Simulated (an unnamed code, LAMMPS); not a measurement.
# Molecular dynamics of free surface of ionic liquid triethylsulfonium formate with water at 300 K (81 atoms), part 2 of 3

Aim: follow free surface of ionic liquid triethylsulfonium formate with water at 300 K (81 atoms) for a short time with forces from DFT, then look at structure and electrons in the last frame.

unnamed code; Kohn-Sham DFT, revPBE+D3(BJ), PAW (set soft_2), plane waves.

The cell: 21 C, 3 S, 50 H and 7 O. The network of contacts between molecules at the start is that of the classical potential that made the cell. The Brillouin zone is sampled at Γ only, in a cell whose shortest periodic width is 8 Å.

So far. Step 3 (Single point at the start): Neighbours are counted within 1.34 Å (H-C), 1.21 Å (H-O), 1.85 Å (C-C), 1.68 Å (C-O), 2.21 Å (C-S).

### Step 4. Dynamics at 300 K

A Nosé–Hoover thermostat steers the temperature while disturbing the dynamics little. The time step is 0.5 fs, short enough for the stretching of bonds to hydrogen.

File input.yaml:

```yaml
crystal:
  lattice:
    - [8.48017, 0.0, 0.0]
    - [0.0, 8.48017, 0.0]
    - [0.0, 0.0, 21.22254]
  atoms:
    [... the 81 atom lines of step 3 ...]
kpoints:
  mp_grid: { grid: [1, 1, 1] }
hamiltonian:
  xc: revpbe
  dispersion: d3bj
scf:
  occupations: { method: gaussian, width: 0.05 }
output:
  forces: true
md:
  timestep: 0.5
  n_steps: 400
  ensemble: nvt_nose_hoover
  temperature: 300
  initial_velocities: maxwell_boltzmann
  seed: 474
```

The run is started by

```console
$ dft run input.yaml --threads 4 --pin off --max-ram 8192MiB --backend cpu --events-out ev --progress --plain --runs-dir out
```

Numbers of over 12 decimals in the logs are rounded to 6 here.

The program printed:

```text
Warning: md: disabling space-group detection — thermal motion breaks the input geometry's symmetry, so no spatial operation reduces the k-mesh or symmetrises the density; time reversal is kept, so that k and −k are solved as one point where they differ and the mesh holds both, and exact exchange and, on two spinor components, a DFT+U term hold to it where the run has them: [...]
[...]
Crystal: 81 atoms, lattice volume = 1526.183 Å³
Basis set: ecut = 420 eV, 29823 PW (Γ), exchange–correlation on 120×120×288 points (8 copies of the dense FFT grid, shifted against one another)
Bands: 178, of which v1, the nominal top of the filled ones, is band 97 counted from 1 (96 counted from 0)
Symmetry: 1 space group operations
k-points: 1
[...]
SCF iter   1: F=—  HF=-12793.205869 eV  |F-HF|=—  |Δ(HF+E_count)|=         —  Δρ=5.93e-3  dr2=1.38e0  ethr=1.77e-3  ⟨swp⟩=5.0  Hψ=761  notcnv=0  defer=60
[...]
SCF iter  10: F=-12792.691651 eV  HF=-12792.691651 eV  |F-HF|=4.33e-8  |Δ(HF+E_count)|=   3.45e-7  Δρ=2.28e-6  dr2=5.18e-8  ethr=4.18e-11  ⟨swp⟩=3.0  Hψ=543  notcnv=0
SCF 1 converged in 10 iterations: F = -12792.691651 eV  dr2 = 5.18e-8
[...]
md step     0: t =     0.00 fs  T =   300.0 K  F+E_penalty+E_count = -12792.69165127 eV  E_kin = 3.102240 eV  conserved = -12789.58941129 eV  (10 SCF iters)
[... from here on, the SCF cycles and remarks between the steps are left out ...]
md step     1: t =     0.50 fs  T =   301.3 K  F+E_penalty+E_count = -12792.70525003 eV  E_kin = 3.115864 eV  conserved = -12789.58938566 eV  (8 SCF iters)
md step     2: t =     1.00 fs  T =   305.8 K  F+E_penalty+E_count = -12792.75275485 eV  E_kin = 3.162557 eV  conserved = -12789.59019658 eV  (8 SCF iters)
md step     3: t =     1.50 fs  T =   312.3 K  F+E_penalty+E_count = -12792.82102153 eV  E_kin = 3.229590 eV  conserved = -12789.59142612 eV  (8 SCF iters)
md step     4: t =     2.00 fs  T =   318.9 K  F+E_penalty+E_count = -12792.89035460 eV  E_kin = 3.297889 eV  conserved = -12789.59244892 eV  (9 SCF iters)
md step     5: t =     2.50 fs  T =   324.1 K  F+E_penalty+E_count = -12792.94388628 eV  E_kin = 3.351031 eV  conserved = -12789.59281747 eV  (5 SCF iters)
md step     6: t =     3.00 fs  T =   327.0 K  F+E_penalty+E_count = -12792.97442865 eV  E_kin = 3.381853 eV  conserved = -12789.59250234 eV  (4 SCF iters)
md step     7: t =     3.50 fs  T =   328.2 K  F+E_penalty+E_count = -12792.98528407 eV  E_kin = 3.393342 eV  conserved = -12789.59181811 eV  (4 SCF iters)
md step     8: t =     4.00 fs  T =   328.3 K  F+E_penalty+E_count = -12792.98590685 eV  E_kin = 3.394567 eV  conserved = -12789.59114894 eV  (4 SCF iters)
md step     9: t =     4.50 fs  T =   328.3 K  F+E_penalty+E_count = -12792.98625294 eV  E_kin = 3.395266 eV  conserved = -12789.59071397 eV  (4 SCF iters)
md step    10: t =     5.00 fs  T =   329.0 K  F+E_penalty+E_count = -12792.99329127 eV  E_kin = 3.402392 eV  conserved = -12789.59052686 eV  (8 SCF iters)
md step    11: t =     5.50 fs  T =   330.7 K  F+E_penalty+E_count = -12793.01052965 eV  E_kin = 3.419534 eV  conserved = -12789.59050830 eV  (4 SCF iters)
md step    12: t =     6.00 fs  T =   333.4 K  F+E_penalty+E_count = -12793.03884333 eV  E_kin = 3.447571 eV  conserved = -12789.59065048 eV  (4 SCF iters)
md step    13: t =     6.50 fs  T =   337.0 K  F+E_penalty+E_count = -12793.07641283 eV  E_kin = 3.484588 eV  conserved = -12789.59104846 eV  (4 SCF iters)
md step    14: t =     7.00 fs  T =   340.9 K  F+E_penalty+E_count = -12793.11752383 eV  E_kin = 3.524832 eV  conserved = -12789.59173634 eV  (5 SCF iters)
md step    15: t =     7.50 fs  T =   344.1 K  F+E_penalty+E_count = -12793.15230255 eV  E_kin = 3.558592 eV  conserved = -12789.59255162 eV  (4 SCF iters)
md step    16: t =     8.00 fs  T =   345.7 K  F+E_penalty+E_count = -12793.16926862 eV  E_kin = 3.574692 eV  conserved = -12789.59318530 eV  (4 SCF iters)
md step    17: t =     8.50 fs  T =   344.7 K  F+E_penalty+E_count = -12793.15993890 eV  E_kin = 3.564928 eV  conserved = -12789.59336063 eV  (4 SCF iters)
md step    18: t =     9.00 fs  T =   341.2 K  F+E_penalty+E_count = -12793.12291901 eV  E_kin = 3.528030 eV  conserved = -12789.59295414 eV  (4 SCF iters)
md step    19: t =     9.50 fs  T =   335.7 K  F+E_penalty+E_count = -12793.06572538 eV  E_kin = 3.471483 eV  conserved = -12789.59200375 eV  (4 SCF iters)
md step    20: t =    10.00 fs  T =   329.8 K  F+E_penalty+E_count = -12793.00402666 eV  E_kin = 3.410748 eV  conserved = -12789.59072077 eV  (8 SCF iters)
md step    21: t =    10.50 fs  T =   325.5 K  F+E_penalty+E_count = -12792.95813808 eV  E_kin = 3.365740 eV  conserved = -12789.58950836 eV  (4 SCF iters)
md step    22: t =    11.00 fs  T =   324.4 K  F+E_penalty+E_count = -12792.94654488 eV  E_kin = 3.354428 eV  conserved = -12789.58888298 eV  (4 SCF iters)
md step    23: t =    11.50 fs  T =   327.4 K  F+E_penalty+E_count = -12792.97798336 eV  E_kin = 3.385175 eV  conserved = -12789.58921601 eV  (4 SCF iters)
[...]
md step    32: t =    16.00 fs  T =   362.9 K  F+E_penalty+E_count = -12793.35140591 eV  E_kin = 3.752906 eV  conserved = -12789.59021335 eV  (4 SCF iters, 3 dispersion substeps)
[...]
md step   393: t =   196.50 fs  T =   346.5 K  F+E_penalty+E_count = -12794.30446058 eV  E_kin = 3.583022 eV  conserved = -12789.59460995 eV  (4 SCF iters)
md step   394: t =   197.00 fs  T =   351.8 K  F+E_penalty+E_count = -12794.36287143 eV  E_kin = 3.637889 eV  conserved = -12789.59577178 eV  (4 SCF iters)
md step   395: t =   197.50 fs  T =   355.1 K  F+E_penalty+E_count = -12794.39983700 eV  E_kin = 3.671518 eV  conserved = -12789.59668193 eV  (4 SCF iters)
md step   396: t =   198.00 fs  T =   355.0 K  F+E_penalty+E_count = -12794.40194314 eV  E_kin = 3.670860 eV  conserved = -12789.59699027 eV  (4 SCF iters)
md step   397: t =   198.50 fs  T =   351.2 K  F+E_penalty+E_count = -12794.36517848 eV  E_kin = 3.632077 eV  conserved = -12789.59654927 eV  (3 SCF iters)
md step   398: t =   199.00 fs  T =   344.5 K  F+E_penalty+E_count = -12794.29715444 eV  E_kin = 3.562689 eV  conserved = -12789.59547458 eV  (4 SCF iters)
md step   399: t =   199.50 fs  T =   336.5 K  F+E_penalty+E_count = -12794.21523873 eV  E_kin = 3.479739 eV  conserved = -12789.59411090 eV  (4 SCF iters)
md step   400: t =   200.00 fs  T =   329.2 K  F+E_penalty+E_count = -12794.14111554 eV  E_kin = 3.404452 eV  conserved = -12789.59292442 eV  (8 SCF iters)
SCF converged after 8 iterations
Free energy (F): -12794.141116 eV
[...]
Internal energy: -12794.141116 eV  (E = F + TS)
E sigma→0 (E₀):  -12794.141116 eV
Fermi energy:    -0.197552 eV
[...]
--- Forces (eV/Å), atoms counted from 1 ---
  atom   1  C      0.50039396     1.07821481    -1.62673095
  atom   2  C     -1.03783949    -0.35958641     3.13510270
  atom   3  S      0.26962540    -0.04448159    -0.42932073
  atom   4  C      1.55967315    -0.16076305     0.96244218
  atom   5  C     -0.56669015     0.04053262     1.12330686
  atom   6  C     -0.92105899    -0.22681164    -1.73438764
  atom   7  C      0.58074496    -0.19832514     1.59489736
  atom   8  H     -0.35797773    -0.15575705     0.09080410
  atom   9  H     -0.05268627    -0.40493005    -0.25486424
  atom  10  H      0.29477396     0.71052561    -0.07101553
  atom  11  H      0.14949782    -0.22745496    -0.22177329
  atom  12  H      0.49400485    -0.70747371    -0.65626947
  atom  13  H     -0.55562490    -0.08782712     0.00070328
  atom  14  H     -0.30238737    -0.28797333    -0.46909066
[...]
atom  80  H     -0.35056120     0.30372468    -0.09995924
  atom  81  H      0.43966192    -0.22057338     0.67138911
  max |Σ_I F_I| component: 1.07e-4 eV/Å
--- MD trajectory: 400 steps, t = 0.0 → 200.0 fs ---
  final state: T = 329.2 K   F+E_penalty+E_count = -12794.14111554 eV   E_kin = 3.404452 eV
  conserved energy: peak-to-peak 8.432e-3 eV (1.041e-4 eV/atom) over 200.0 fs
```

The job ended after 17 min (4 threads of Arm Neoverse V2, shared host; peak memory 1.4 GiB).

The program notes that it switched symmetry off.

Rows from the run:

```
time (fs)  T (K)  potential (meV/atom)  conserved (meV/atom)
      0.0    300                   0.0                  0.00
     13.5    354                  -7.1                 -0.05
     26.5    351                  -7.0                  0.00
     40.0    331                  -5.2                 -0.01
     53.5    313                  -4.1                 -0.05
     66.5    303                  -3.9                  0.00
     80.0    325                  -8.1                 -0.05
     93.5    332                 -10.4                 -0.01
    106.5    336                 -12.4                 -0.07
    120.0    333                 -13.2                 -0.06
    133.5    321                 -12.9                 -0.04
    146.5    306                 -12.0                 -0.05
    160.0    290                 -10.9                 -0.05
    173.5    316                 -14.7                 -0.04
    186.5    357                 -20.7                 -0.08
    200.0    329                 -17.9                 -0.04
```

Mean square displacement from the first frame to the last: C 0.47 Å², S 0.39 Å², H 1.0 Å², O 1.2 Å².

The mean square displacement by time lag:

```
time lag (fs)   C (Å²)  H (Å²)   O (Å²)   S (Å²)
          0.5   2.0e-5  1.9e-4   1.8e-5   9.1e-6
          8.5  0.00481  0.0322  0.00483  0.00246
         12.5  0.00912  0.0519  0.00991  0.00507
         21.0   0.0198  0.0792   0.0257   0.0126
         29.5   0.0338   0.127   0.0494   0.0218
         37.5   0.0501   0.192   0.0780   0.0308
         41.5   0.0587   0.219   0.0942   0.0350
         50.0   0.0776   0.277    0.133   0.0434
         58.5   0.0966   0.343    0.177   0.0512
         62.5    0.106   0.371    0.199   0.0546
         70.5    0.125   0.418    0.246   0.0610
         79.0    0.146   0.468    0.298   0.0671
         87.5    0.168   0.513    0.352   0.0733
         91.5    0.179   0.533    0.379   0.0768
        100.0    0.203   0.576    0.437   0.0862
```

The drift taken off is the plain mean over atoms, not the centre of mass, so with hydrogen in the cell the heavy atoms' values at short lags are too large.

Over the second half of 200 fs the temperature averages 329 K with swings of 21 K r.m.s. The conserved energy stays within 0.10 meV/atom, peak to peak. From first frame to last O has the largest mean square displacement, 1.2 Å² at the end; the farthest move is 2.39 Å. The run spans 0.20 ps, too short for its means to be equilibrium values.

### Step 5. Distances and neighbours late in the run

The g(r) is a mean over the second half; what follows it is taken at the last frame.

Bonds before and after, by the cutoffs listed below:

```
pair  bonds before  bonds after  mean before (Å)  mean after (Å)  spread before (Å)  spread after (Å)
 H-C            48           48            1.094           1.095              0.033             0.030
 H-O             2            2            1.000           1.006              0.000             0.007
 C-C             9            9            1.525           1.536              0.027             0.033
 C-O             6            6            1.257           1.251              0.025             0.032
 C-S             9            9            1.837           1.814              0.033             0.025
```

Mean of 14 frames; normalised to the volume that the atoms fill. g(r), total and by pair (bins of 0.2 Å):

```
r (Å)  total   H-H    H-C   H-O   H-S   C-C    C-O
 0.90   0.20  0.00   0.00  1.84  0.00  0.00   0.00
 1.10   5.24  0.00  16.10  0.67  0.00  0.00   0.15
 1.30   0.50  0.00   0.04  0.00  0.00  0.00  10.79
 1.50   0.54  0.13   0.00  0.04  0.00  7.28   0.00
 1.70   1.03  2.47   0.00  0.28  0.00  0.15   0.00
 1.90   0.97  1.56   0.02  0.70  0.00  0.00   0.00
 2.10   1.05  0.19   2.30  2.21  0.13  0.00   0.00
 2.30   1.20  0.75   1.54  0.90  5.50  0.00   0.00
 2.50   0.95  1.60   0.22  0.88  3.53  0.00   0.00
 2.70   0.88  1.07   0.59  0.94  1.06  0.59   0.00
 2.90   0.93  0.78   0.86  1.13  1.73  1.20   0.27
 3.10   1.00  1.14   0.81  1.13  2.06  0.31   1.27
 3.30   0.69  0.69   0.65  0.67  1.02  0.36   1.71
 3.50   0.79  0.73   0.78  0.91  0.26  1.04   1.74
 3.70   0.94  0.86   1.00  0.99  1.30  0.83   1.35
 3.90   1.01  1.14   0.87  1.37  0.64  0.96   1.02
 4.10   0.96  0.98   0.86  1.30  0.29  1.08   1.27
 4.30   1.02  0.91   1.14  1.24  0.45  1.36   0.96
 4.50   1.00  0.92   1.19  1.23  0.21  1.07   0.89
 4.70   1.04  1.04   1.14  1.03  0.44  1.06   1.20
 4.90   1.04  1.00   1.12  0.91  0.73  1.18   1.35
 5.10   0.95  0.98   0.98  0.78  0.84  0.93   1.11
 5.30   0.96  0.98   0.89  1.23  0.96  0.96   0.98
 5.50   0.89  0.94   0.85  1.00  0.66  0.85   0.90
 5.70   0.88  0.89   0.86  1.01  0.76  0.84   0.81
 5.90   0.91  0.91   0.91  1.14  0.83  0.67   0.88
 6.10   0.87  0.88   0.83  0.91  0.79  0.84   0.91
 6.30   0.88  0.85   0.88  0.79  1.06  0.89   1.14
```

Bonds by pair of elements; cutoffs follow the first minimum of g(r), held within bounds set by covalent radii, and pairs that aren't listed don't count as bonded:

```
pair A-B  cutoff (Å)  bonds  mean length (Å)  spread (Å)  shortest (Å)  B about A  A about B
     H-C        1.34     48             1.09        0.03          1.04       0.96       2.29
     H-O        1.21      2             1.01       0.007         0.999       0.04      0.286
     C-C        1.85      9             1.54       0.033          1.47      0.857      0.857
     C-O        1.73      6             1.25       0.032          1.20      0.286      0.857
     C-S        2.21      9             1.81       0.025          1.76      0.429          3
```

How many atoms have how many bonded neighbours:

```
element  mean   1  2  3   4
      C  3.86   0  0  3  18
      H     1  50  0  0   0
      O  1.14   6  1  0   0
      S     3   0  0  3   0
```

Bond angles (no mean is given where the spread exceeds 20°):

```
angle  count  mean (°)  spread (°)
C-C-H     45       111         4.7
H-C-H     36       109           4
H-C-S     18       104         3.8
C-C-S      9       111         5.4
C-S-C      9       101         3.4
```

Bond length by coordination (bonds to H left out):

```
element  coordination  atoms  mean bond length (Å)
      C             3      3                  1.25
      C             4     18                  1.63
      O             1      6                  1.25
```

By these cutoffs 86 % of C atoms have 4, all H atoms have 1, 86 % of O atoms have 1 and all S atoms have 3 bonded neighbours. The C-C-H angle averages 111° with a spread of 5°.

[end of part 2 of 3]

[Logs are printed without paths, hosts, clocks, repeated set-up lines and the standing remarks that a program may print on its own settings, such as how far it seeks lower states.]

[Hosts, paths, dates, database ids (printed as entryN), source tags and the programs' standing remarks are cut or masked in the printed files.]
